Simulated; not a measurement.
## Is Ti-W-W-Ti stack of (111) layers a stable metal?

Question: is the lattice of Ti-W-W-Ti stack of (111) layers stable, and if so, what are its coupling constant and resistivity?

Calculated with an electronic-structure code; DFT PBEsol, scalar-relativistic, plane waves, PAW; PAW set soft_1.

**1. Set-up**

The cell holds 4 atoms: 2 Ti and 2 W. Cell: a = 2.815 Å, b = 2.815 Å, c = 17.896 Å, α = 90.0°, β = 90.0°, γ = 120.0°. Vacuum lies along c.

**2. Relaxing cell and atoms**

Lattice constant and positions set the bands and the force constants, so the cell is relaxed first.

input.yaml reads:

```yaml
crystal:
  lattice:
    - [2.81524, 0.0, 0.0]
    - [-1.40762, 2.43807, 0.0]
    - [0.0, 0.0, 17.8959]
  atoms:
    - { symbol: Ti, position: [0.0, 0.0, 0.30733294] }
    - { symbol: W, position: [0.33333333, 0.66666667, 0.43577765] }
    - { symbol: W, position: [0.66666667, 0.33333333, 0.56422235] }
    - { symbol: Ti, position: [0.0, 0.0, 0.69266706] }
  periodic: [true, true, false]
kpoints:
  mp_grid: { grid: [12, 12, 1] }
hamiltonian:
  xc: pbesol
  pseudopotentials: { kind: paw, paw: { folder: soft_1 }, xc_functional: pbe }
scf:
  occupations: { method: gaussian, width: 0.1 }
output:
  forces: true
  stress: true
  eigenvalues: true
relax:
  adjacent_minimum: "off"
  f_tol: 0.005
  max_steps: 80
  cell: { stress_2d_tol: 0.02 }
```

Launch:

```console
> dft run input.yaml --threads 4 --pin off --max-ram 12288MiB --backend cpu --events-out ev --progress --plain --runs-dir out
```

Numbers of over 12 decimals in the logs are rounded to 6 here.

The log of the run:

```text
Warning: crystal.periodic: the lattice vector that does not repeat stood 0.000° off the slab's normal, 17.896 Å along it as the deck builds it. The run solves the slab on a vector along the normal, 37.592 Å long, with every atom where it was (on the deck's vector they left 11.00 Å outside them, and the widest stretch free of ions among them is 2.30 Å). A fractional position that the run reports is one of the run's ce [...]
crystal.periodic: the lattice vector that does not repeat stood 0.000° off the slab's normal, 17.896 Å along it as the deck builds it. The run solves the slab on a vector along the normal, 37.592 Å long, with every atom where it was (on the deck's vector they left 11.00 Å outside them, and the widest stretch free of ions among them is 2.30 Å). A fractional position that the run reports is one of the run's cell, which [...]
Engine: dft, aarch64-unknown-linux-gnu
Pseudopotentials: kind: paw
Pseudopotential: Ti, paw, valence charge 12, recommended cutoff 420 eV (normal), soft_1/Ti.paw
Pseudopotential: W, paw, valence charge 14, recommended cutoff 420 eV (normal), soft_1/W.paw
Functional definition: PBEsol
  exchange = pbesol_x
  correlation = pbesol_c
Crystal: 4 atoms, lattice volume = 258.021 Å³
Basis set: ecut = 420 eV, 5081 PW (Γ), exchange–correlation on 40×40×512 points (8 copies of the dense FFT grid, shifted against one another)
Bands: 32, of which v1, the nominal top of the filled ones, is band 26 counted from 1 (25 counted from 0)
Symmetry: 12 space group operations
Space group: P-3m1 (ITA 164), of the structure as read, at distance tolerance 6.4e-5 Å
k-points: 19 of 144
Non-local potential: Ti, projectors of the file, l = 0: 3, l = 1: 2, l = 2: 3, l = 3: 1
Non-local potential: W, projectors of the file, l = 0: 3, l = 1: 2, l = 2: 2, l = 3: 1
PAW form: soft (Blöchl's): semilocal exchange-correlation on the pseudo side does not see the compensation charge
PAW frozen core: Ti, regenerated for the run's functional, and the local potential with it (the file was generated under x = pbe(κ = 0.804, μ = 0.219515), c = pbe(β = 0.066725))
PAW frozen core: W, regenerated for the run's functional, and the local potential with it (the file was generated under x = pbe(κ = 0.804, μ = 0.219515), c = pbe(β = 0.066725))
PAW one-centre angular grid: Ti, 590 points (default); XC on 64 Gauss nodes
PAW one-centre angular grid: W, 590 points (default); XC on 64 Gauss nodes
Initial density: superposition of atomic densities (neutral atoms: chi_scale 0, normalization atom)
Initial wavefunctions: pseudopotential atomic-orbital guess
Functional: x = pbesol(κ = 0.804, μ = 0.123457), c = pbesol(β = 0.046)
SCF iter   1: F=—  HF=-25462.403779 eV  |F-HF|=—  |Δ(HF+E_count)|=         —  Δρ=3.48e-2  dr2=2.48e1  ethr=3.10e-3  ⟨swp⟩=12.4  Hψ=4407  notcnv=0
preconditioner: auto → LDOS  [metal: Δε(μ)=0.046 eV  Ē_g=3.923 eV  σ=0.100 eV  W_gap=0.25  n_scr=24 (ndim 8)  ℏωp=10.3 eV  f_vac=0.687  D(μ)=7.02/eV (n_scr^D=26)  β→1.0]
SCF iter   2: F=—  HF=-25460.793796 eV  |F-HF|=—  |Δ(HF+E_count)|=    1.61e0  Δρ=2.57e-2  dr2=1.46e1  ethr=3.10e-3  ⟨swp⟩=6.1  Hψ=1961  notcnv=0  defer=14
SCF iter   3: F=—  HF=-25459.949533 eV  |F-HF|=—  |Δ(HF+E_count)|=   8.44e-1  Δρ=6.79e-3  dr2=1.08e0  ethr=3.10e-3  ⟨swp⟩=5.5  Hψ=1661  notcnv=0  defer=10
SCF iter   4: F=—  HF=-25459.869834 eV  |F-HF|=—  |Δ(HF+E_count)|=   7.97e-2  Δρ=2.08e-3  dr2=3.15e-2  ethr=2.07e-3  ⟨swp⟩=3.4  Hψ=1023  notcnv=0  defer=7
SCF iter   5: F=—  HF=-25459.871787 eV  |F-HF|=—  |Δ(HF+E_count)|=   1.95e-3  Δρ=9.58e-4  dr2=1.10e-2  ethr=6.06e-5  ⟨swp⟩=4.9  Hψ=1538  notcnv=0  defer=7
SCF iter   6: F=—  HF=-25459.871137 eV  |F-HF|=—  |Δ(HF+E_count)|=   6.50e-4  Δρ=2.92e-4  dr2=1.81e-3  ethr=2.12e-5  ⟨swp⟩=3.7  Hψ=1155  notcnv=0  defer=7
SCF iter   7: F=—  HF=-25459.871147 eV  |F-HF|=—  |Δ(HF+E_count)|=   1.08e-5  Δρ=9.61e-5  dr2=8.71e-5  ethr=3.47e-6  ⟨swp⟩=2.6  Hψ=935  notcnv=0  defer=7
SCF iter   8: F=—  HF=-25459.871324 eV  |F-HF|=—  |Δ(HF+E_count)|=   1.77e-4  Δρ=4.49e-5  dr2=2.54e-5  ethr=1.67e-7  ⟨swp⟩=4.5  Hψ=1354  notcnv=0  defer=7
SCF iter   9: F=—  HF=-25459.871326 eV  |F-HF|=—  |Δ(HF+E_count)|=   1.87e-6  Δρ=1.35e-5  dr2=7.69e-7  ethr=4.88e-8  ⟨swp⟩=3.2  Hψ=968  notcnv=0  defer=7
iter 10 did not close the SCF: its close was put off until two iterations running show no level that it waits for move by more than its bar (scf_convergence_deferred on its scf_iter line)
SCF iter  10: F=-25459.871327 eV  HF=-25459.871327 eV  |F-HF|=5.19e-8  |Δ(HF+E_count)|=   7.05e-7  Δρ=3.77e-6  dr2=5.12e-8  ethr=1.92e-10  ⟨swp⟩=23.3  Hψ=4998  notcnv=0
iter 11 did not close the SCF: its close was put off until two iterations running show no level that it waits for move by more than its bar (scf_convergence_deferred on its scf_iter line)
SCF iter  11: F=-25459.871327 eV  HF=-25459.871327 eV  |F-HF|=2.06e-8  |Δ(HF+E_count)|=   4.73e-8  Δρ=1.04e-6  dr2=7.16e-9  ethr=9.84e-11  ⟨swp⟩=4.5  Hψ=2772  notcnv=0
SCF iter  12: F=-25459.871327 eV  HF=-25459.871327 eV  |F-HF|=3.91e-9  |Δ(HF+E_count)|=   2.03e-8  Δρ=3.36e-7  dr2=4.03e-10  ethr=1.38e-11  ⟨swp⟩=3.6  Hψ=2272  notcnv=0
SCF 1 converged in 12 iterations: F = -25459.871327 eV  dr2 = 4.03e-10
  greatest PAW one-centre occupation: 0.999 electrons in one spin orbital (limit 2), on the W atom at site 2 (counted from 0), in its partial waves of l = 0
relax step   1: F+E_penalty+E_count = -25459.87132684 eV  Δ(F+E_penalty+E_count) = +0.000e0 eV  max|allowed force component| = 2.667e-1 eV/Å  Δτ_max = 0.0000 Å  P = -1.059 N/m  Ω = 258.021 Å³  fix = [c, alpha, beta]  reactions: c -0.000 N/m  (12 SCF iters, dr2 threshold 1.00e-7 eV, accepted)
Crystal: 4 atoms, lattice volume = 254.707 Å³
Basis set: ecut = 420 eV, 5021 PW (Γ), exchange–correlation on 40×40×512 points (8 copies of the dense FFT grid, shifted against one another)
Initial density: handed on by an earlier stage of this run
Initial wavefunctions: those handed on with the density
SCF iter   1: F=—  HF=-25460.012963 eV  |F-HF|=—  |Δ(HF+E_count)|=         —  Δρ=1.25e-2  dr2=4.55e0  ethr=3.10e-3  ⟨swp⟩=14.7  Hψ=3312  notcnv=0
preconditioner: auto → LDOS  [metal: Δε(μ)=0.030 eV  Ē_g=3.288 eV  σ=0.100 eV  W_gap=0.17  n_scr=24 (ndim 8)  ℏωp=10.4 eV  f_vac=0.691  D(μ)=8.23/eV (n_scr^D=28)  β→1.0]
SCF iter   2: F=—  HF=-25459.900911 eV  |F-HF|=—  |Δ(HF+E_count)|=   1.12e-1  Δρ=3.94e-3  dr2=5.33e-2  ethr=3.10e-3  ⟨swp⟩=2.5  Hψ=1044  notcnv=0  defer=5
SCF iter   3: F=—  HF=-25459.888255 eV  |F-HF|=—  |Δ(HF+E_count)|=   1.27e-2  Δρ=2.00e-3  dr2=3.07e-2  ethr=1.03e-4  ⟨swp⟩=4.7  Hψ=1768  notcnv=0  defer=6
[...]
SCF iter   4: F=—  HF=-25459.879310 eV  |F-HF|=—  |Δ(HF+E_count)|=   1.46e-2  Δρ=4.62e-4  dr2=1.89e-3  ethr=2.15e-4  ⟨swp⟩=3.5  Hψ=1272  notcnv=0  defer=8
SCF iter   5: F=—  HF=-25459.879300 eV  |F-HF|=—  |Δ(HF+E_count)|=   9.83e-6  Δρ=2.02e-4  dr2=1.36e-4  ethr=3.64e-6  ⟨swp⟩=4.2  Hψ=1462  notcnv=0  defer=7
SCF iter   6: F=—  HF=-25459.879560 eV  |F-HF|=—  |Δ(HF+E_count)|=   2.60e-4  Δρ=6.22e-5  dr2=3.67e-5  ethr=2.62e-7  ⟨swp⟩=3.5  Hψ=1230  notcnv=0  defer=7
SCF iter   7: F=—  HF=-25459.879569 eV  |F-HF|=—  |Δ(HF+E_count)|=   9.24e-6  Δρ=2.16e-5  dr2=1.07e-5  ethr=7.07e-8  ⟨swp⟩=3.1  Hψ=1131  notcnv=0  defer=7
SCF iter   8: F=—  HF=-25459.879571 eV  |F-HF|=—  |Δ(HF+E_count)|=   1.45e-6  Δρ=1.36e-5  dr2=8.28e-7  ethr=2.05e-8  ⟨swp⟩=3.0  Hψ=907  notcnv=0  defer=7
SCF iter   9: F=-25459.879571 eV  HF=-25459.879571 eV  |F-HF|=2.07e-7  |Δ(HF+E_count)|=   1.86e-7  Δρ=4.39e-6  dr2=1.25e-7  ethr=7.69e-10  ⟨swp⟩=19.4  Hψ=3970  notcnv=0
SCF 3 converged in 9 iterations: F = -25459.879571 eV  dr2 = 1.25e-7
relax step   3: F+E_penalty+E_count = -25459.87957100 eV  Δ(F+E_penalty+E_count) = +4.935e-3 eV  max|allowed force component| = 2.609e-1 eV/Å  Δτ_max = 0.1321 Å  P = -5.901 N/m  Ω = 252.668 Å³  energy of the carried Pulay correction = +4.277e-4 eV  fix = [c, alpha, beta]  (9 SCF iters, dr2 threshold 4.00e-7 eV, rejected (line search))
[...]
relax step   4: F+E_penalty+E_count = -25459.91837843 eV  Δ(F+E_penalty+E_count) = -3.387e-2 eV  max|allowed force component| = 1.067e-1 eV/Å  Δτ_max = 0.0628 Å  P = -1.908 N/m  Ω = 250.868 Å³  energy of the carried Pulay correction = +5.735e-4 eV  fix = [c, alpha, beta]  reactions: c -0.000 N/m  (13 SCF iters, accepted)
[...]
relax step   5: F+E_penalty+E_count = -25459.92142447 eV  Δ(F+E_penalty+E_count) = -3.046e-3 eV  max|allowed force component| = 5.659e-2 eV/Å  Δτ_max = 0.0240 Å  P = +0.360 N/m  Ω = 247.723 Å³  energy of the carried Pulay correction = +8.308e-4 eV  fix = [c, alpha, beta]  reactions: c +0.000 N/m  (7 SCF iters, dr2 threshold 4.00e-7 eV, accepted)
[...]
relax step   6: F+E_penalty+E_count = -25459.92226557 eV  Δ(F+E_penalty+E_count) = -8.411e-4 eV  max|allowed force component| = 4.358e-3 eV/Å  Δτ_max = 0.0160 Å  P = +0.096 N/m  Ω = 248.561 Å³  energy of the carried Pulay correction = +7.619e-4 eV  fix = [c, alpha, beta]  reactions: c +0.000 N/m  (7 SCF iters, dr2 threshold 2.00e-7 eV, accepted)
[...]
relax step   7: F+E_penalty+E_count = -25459.92226793 eV  Δ(F+E_penalty+E_count) = -2.357e-6 eV  max|allowed force component| = 4.567e-4 eV/Å  Δτ_max = 0.0005 Å  P = -0.003 N/m  Ω = 248.639 Å³  energy of the carried Pulay correction = +7.555e-4 eV  fix = [c, alpha, beta]  reactions: c -0.000 N/m  (5 SCF iters, dr2 threshold 8.07e-9 eV, accepted)
Initial wavefunctions: pseudopotential atomic-orbital guess (no wavefunctions were taken with the density)
iter 1 solved again at ethr=2.75e-7 eV; its pass at ethr=3.10e-3 eV (dr2=1.43e-4 eV) is discarded
SCF iter   1: F=—  HF=-25459.921363 eV  |F-HF|=—  |Δ(HF+E_count)|=         —  Δρ=3.02e-5  dr2=2.96e-7  ethr=2.75e-7  ⟨swp⟩=7.3  Hψ=7025  notcnv=0
preconditioner: auto → LDOS  [metal: Δε(μ)=0.032 eV  Ē_g=3.430 eV  σ=0.100 eV  W_gap=0.18  n_scr=24 (ndim 8)  ℏωp=10.5 eV  f_vac=0.689  D(μ)=6.45/eV (n_scr^D=24)  β→1.0]
SCF iter   2: F=—  HF=-25459.921519 eV  |F-HF|=—  |Δ(HF+E_count)|=   1.56e-4  Δρ=1.06e-5  dr2=8.89e-7  ethr=5.70e-10  ⟨swp⟩=5.2  Hψ=2003  notcnv=0
SCF iter   3: F=—  HF=-25459.921519 eV  |F-HF|=—  |Δ(HF+E_count)|=   6.50e-8  Δρ=1.67e-6  dr2=4.29e-8  ethr=5.70e-10  ⟨swp⟩=3.8  Hψ=1215  notcnv=0
SCF iter   4: F=—  HF=-25459.921519 eV  |F-HF|=—  |Δ(HF+E_count)|=   2.01e-8  Δρ=2.26e-6  dr2=2.57e-8  ethr=8.24e-11  ⟨swp⟩=3.8  Hψ=1221  notcnv=0
SCF iter   5: F=—  HF=-25459.921519 eV  |F-HF|=—  |Δ(HF+E_count)|=   1.65e-9  Δρ=1.80e-7  dr2=1.31e-10  ethr=4.94e-11  ⟨swp⟩=2.9  Hψ=923  notcnv=0
SCF iter   6: F=—  HF=-25459.921519 eV  |F-HF|=—  |Δ(HF+E_count)|=  9.02e-10  Δρ=7.48e-8  dr2=4.45e-11  ethr=1.00e-12  ⟨swp⟩=4.1  Hψ=1415  notcnv=0
SCF iter   7: F=—  HF=-25459.921519 eV  |F-HF|=—  |Δ(HF+E_count)|=  2.84e-10  Δρ=3.12e-8  dr2=3.76e-12  ethr=1.00e-12  ⟨swp⟩=1.9  Hψ=734  notcnv=0
SCF iter   8: F=-25459.921519 eV  HF=-25459.921519 eV  |F-HF|=1.82e-11  |Δ(HF+E_count)|=  1.67e-10  Δρ=1.69e-8  dr2=1.22e-12  ethr=1.00e-12  ⟨swp⟩=14.9  Hψ=4366  notcnv=0
SCF 8 converged in 8 iterations: F = -25459.921519 eV  dr2 = 1.22e-12
relax step   8: F+E_penalty+E_count = -25459.92151915 eV  Δ(F+E_penalty+E_count) = +7.488e-4 eV  max|allowed force component| = 4.842e-4 eV/Å  Δτ_max = 0.0000 Å  P = -0.002 N/m  Ω = 248.639 Å³  fix = [c, alpha, beta]  reactions: c -0.000 N/m  stress off target by 1.63e-3 N/m on what of the cell is left free  SCF on the basis re-selected at this cell (its energy is not comparable with the rows above)  (8 SCF iters)
basis re-selected at this cell: Δ(F+E_penalty+E_count) = +7.488e-4 eV, ΔP = +0.001 N/m vs the last step (what re-selecting the basis moved, of the pressure what is left beyond the Pulay correction that the steps carried, after the strain that the cell walked since its last selection, with what the two solves' SCF thresholds leave and, on support functions, any second-order correction that the steps lacked; it is no m [...]
SCF converged after 8 iterations
Free energy (F): -25459.921519 eV
Harris-Foulkes:  -25459.921519 eV  (|F-HF|=1.82e-11)
Internal energy: -25459.889255 eV  (E = F + TS)
E sigma→0 (E₀):  -25459.905387 eV
Entropy (-TS):   -0.032265 eV (-8.066 meV/atom)
Fermi energy:    -4.453471 eV
--- Per-component energies (eV) ---
  E_band       = -1644.905624
  E_kinetic    = 1408.758338
  E_local      = -237887.451533  (includes V_loc(G=0)·N_el)
  E_nonlocal   = 80.309818
  E_hartree    = 118091.379555
  E_xc         = -760.971083
  E_vxc        = -750.407562  (∫ρ·V_xc dr)
  E_paw        = -18938.497613  (= ΣΔE_a)
  E_vpaw       = -678.874348  (= ΣTr[D̂ρ^β])
  E_aug_tail   = 0.000152  (compensation charges beyond the density's cutoff)
  E_ewald      = 112545.860627
  E_core_change = 0.722485  (= ΣΔE_core)
  E_smearing   = -0.032265  (= −TS)
  E_closure    = -0.000000  (closes the sum)
  Σ components = -25459.921519   (vs F -25459.921519, Δ=0.00e0)
--- Forces (eV/Å), atoms counted from 1 ---
  atom   1  Ti     0.00000000    -0.00000000     0.00004015
  atom   2  W     -0.00000000     0.00000000     0.00048420
  atom   3  W      0.00000000    -0.00000000    -0.00048420
  atom   4  Ti    -0.00000000     0.00000000    -0.00004015
  max |Σ_I F_I| component: 4.63e-18 eV/Å
--- 2D stress c σ (N/m, compression-positive) ---
       -0.001634      -0.000000      -0.000000
       -0.000000      -0.001634      -0.000000
       -0.000000      -0.000000      -0.000000
  P = ½ c Tr σ = -0.0016 N/m
--- Band table (eV; the first three rows and the last of 19) ---
  k-point 0: bands = [... 22 lower, -4.9159, -4.9159, -4.7084, -4.6703, -4.6693, -4.6693, -4.3778, -3.5294, ... 2 higher]
  k-point 1: bands = [... 22 lower, -5.2656, -4.9316, -4.7302, -4.6499, -4.4787, -4.4574, -4.4251, -3.7142, ... 2 higher]
  k-point 2: bands = [... 22 lower, -5.8337, -5.3166, -4.9079, -4.3343, -4.3064, -4.0892, -3.8911, -3.7909, ... 2 higher]
  k-point 18: bands = [... 22 lower, -6.2220, -5.0665, -5.0665, -4.3459, -4.3459, -4.2655, -4.2655, -3.3568, ... 2 higher]
--- Relaxed structure (7 steps of the walk, 6 accepted, 1 SCFs on fresh bases) ---
  F+E_penalty+E_count = -25459.92151915 eV   max|allowed force component| = 4.842e-4 eV/Å   (the final SCF, on the basis selected at the relaxed cell)
  cell:  # Å, volume = 248.6391 Å³
    - [2.763585, 0, 0]
    - [-1.381793, 2.393335, 0]
    - [0, 0, 37.591801756216]
  atoms:
    - { symbol: Ti, position: [-8.188617090898803e-18, -2.3396048831139398e-18, 0.142208] }
    - { symbol: W, position: [0.333333, 0.666667, 0.205888] }
    - { symbol: W, position: [0.666667, 0.333333, 0.270170] }
    - { symbol: Ti, position: [8.188617090898805e-18, 2.3396048831139394e-18, 0.333850] }
```

It took 31 s on 4 threads of Arm Neoverse V1, shared host; peak memory 0.69 GiB; 2 min of CPU time.

The steps of the relaxation:

```csv
step,energy less that of the first step (eV),largest force component (eV/Å),volume (Å³)
1,0.0000,0.2667,258.02
2,-0.0132,0.6036,254.71
3,-0.0082,0.2609,252.67
4,-0.0471,0.1067,250.87
5,-0.0501,0.0566,247.72
6,-0.0509,0.0044,248.56
7,-0.0509,0.0005,248.64
8*,-0.0502,0.0005,248.64
```

Relaxation steps marked * repeat the geometry before them on a plane-wave basis chosen anew for their cell, so energy and pressure can jump there. Relaxation step 3 was tried and not accepted.

The run keeps the 12 symmetry operations that it works with, so distortions that break them were not tested.

```csv
cell as run,before,after,change
a (Å),2.815,2.764,-1.8 %
b (Å),2.815,2.764,-1.8 %
```

The atoms that moved most (Å, along periodic axes as changes of fractional coordinates times the final cell, across vacuum about the mean position):

```csv
atom,dx,dy,dz,length
Ti4,0.000,0.000,0.154,0.154
Ti1,0.000,0.000,-0.154,0.154
W2,0.000,0.000,-0.059,0.059
W3,0.000,0.000,0.059,0.059
```

The relaxed structure:

```cif
data_structure
_symmetry_space_group_name_H-M 'P 1'
_symmetry_Int_Tables_number 1
_cell_length_a 2.7636
_cell_length_b 2.7636
_cell_length_c 37.5918
_cell_angle_alpha 90.000
_cell_angle_beta 90.000
_cell_angle_gamma 120.000
_cell_volume 248.64
loop_
_atom_site_label
_atom_site_type_symbol
_atom_site_fract_x
_atom_site_fract_y
_atom_site_fract_z
_atom_site_occupancy
Ti1 Ti 0.00000 0.00000 0.14221 1
W2 W 0.33333 0.66667 0.20589 1
W3 W 0.66667 0.33333 0.27017 1
Ti4 Ti 0.00000 0.00000 0.33385 1
```

Numbers from this step:

| Property | Result |
| --- | --- |
| metallic on mesh | yes |
| gap on the k-mesh | 0 eV |

The relaxation ends with a largest force component of 4.8e-4 eV/Å.

**3. Relaxing tightly for phonons**

Phonons are second derivatives about the minimum, so the remaining forces must be small: the thresholds are tightened.

input.yaml, the sections that differ from step 2:

```yaml
crystal:
  lattice:
    - [2.7635850169, 0.0, 0.0]
    - [-1.3817925084, 2.3933348301, 0.0]
    - [0.0, 0.0, 37.5918017562]
  atoms:
    - { symbol: Ti, position: [0.0, 0.0, 0.142208271] }
    - { symbol: W, position: [0.3333333333, 0.6666666667, 0.2058882265] }
    - { symbol: W, position: [0.6666666667, 0.3333333333, 0.2701703598] }
    - { symbol: Ti, position: [0.0, 0.0, 0.3338503153] }
  periodic: [true, true, false]
scf:
  occupations: { method: methfessel_paxton, width: 0.2 }
relax:
  adjacent_minimum: "off"
  f_tol: 0.001
  max_steps: 60
  cell: { stress_2d_tol: 0.002 }
# kpoints, hamiltonian, output: as in step 2
```

The log of the run:

```text
[the first part of the log is left out]
  E_aug_tail   = 0.000151  (compensation charges beyond the density's cutoff)
  E_ewald      = 112679.242315
  E_core_change = 0.722485  (= ΣΔE_core)
  E_smearing   = -0.001189  (= −TS)
  E_closure    = 0.000000  (closes the sum)
  Σ components = -25459.901177   (vs F -25459.901177, Δ=0.00e0)
--- Forces (eV/Å), atoms counted from 1 ---
  atom   1  Ti    -0.00000000    -0.00000000    -0.00034010
  atom   2  W      0.00000000     0.00000000     0.00058192
[...]
0.000000      -0.000000      -0.000000
  P = ½ c Tr σ = -0.0012 N/m
--- Band table (eV; the first three rows and the last of 19) ---
[...]
--- Relaxed structure (4 steps of the walk, 4 accepted, 1 SCFs on fresh bases) ---
[...]
cell:  # Å, volume = 248.0855 Å³
    - [2.760507, -2.8835450471828782e-11, 0]
    - [-1.380253, 2.390669, 0]
    - [0, 0, 37.5918017562]
  atoms:
    - { symbol: Ti, position: [0, 0, 0.141982] }
    - { symbol: W, position: [0.333333, 0.666667, 0.205816] }
    - { symbol: W, position: [0.666667, 0.333333, 0.270243] }
    - { symbol: Ti, position: [0, 0, 0.334076] }
```

The job ended after 17 s (4 threads; peak memory 0.69 GiB).

Step by step:

```csv
step,energy less that of the first step (eV),largest force component (eV/Å),volume (Å³)
1,0.0000,0.0151,248.64
2,-0.0001,0.0316,248.08
3,-0.0003,0.0064,248.01
4,-0.0003,0.0006,248.09
5,-0.0003,0.0006,248.09
```

The log counts 1 steps on a newly chosen plane-wave basis, not all of them marked here; energy and pressure can jump at such steps.

```csv
cell as run,before,after,change
a (Å),2.764,2.761,-0.1 %
b (Å),2.764,2.761,-0.1 %
```

The relaxed structure:

```xyz
4
Lattice="2.7605 0.0000 0.0000 -1.3803 2.3907 0.0000 0.0000 0.0000 37.5918" Properties=species:S:1:pos:R:3
Ti    0.0000    0.0000    5.3374
W     0.0000    1.5938    7.7370
W     1.3803    0.7969   10.1589
Ti    0.0000    0.0000   12.5585
```

(Continued in part 2 of 2.)

[Logs are printed without paths, hosts, clocks, repeated set-up lines and the standing remarks that a program may print on its own settings, such as how far it seeks lower states.]

[Hosts, paths, dates, database ids (printed as entryN), source tags and the programs' standing remarks are cut or masked in the printed files.]
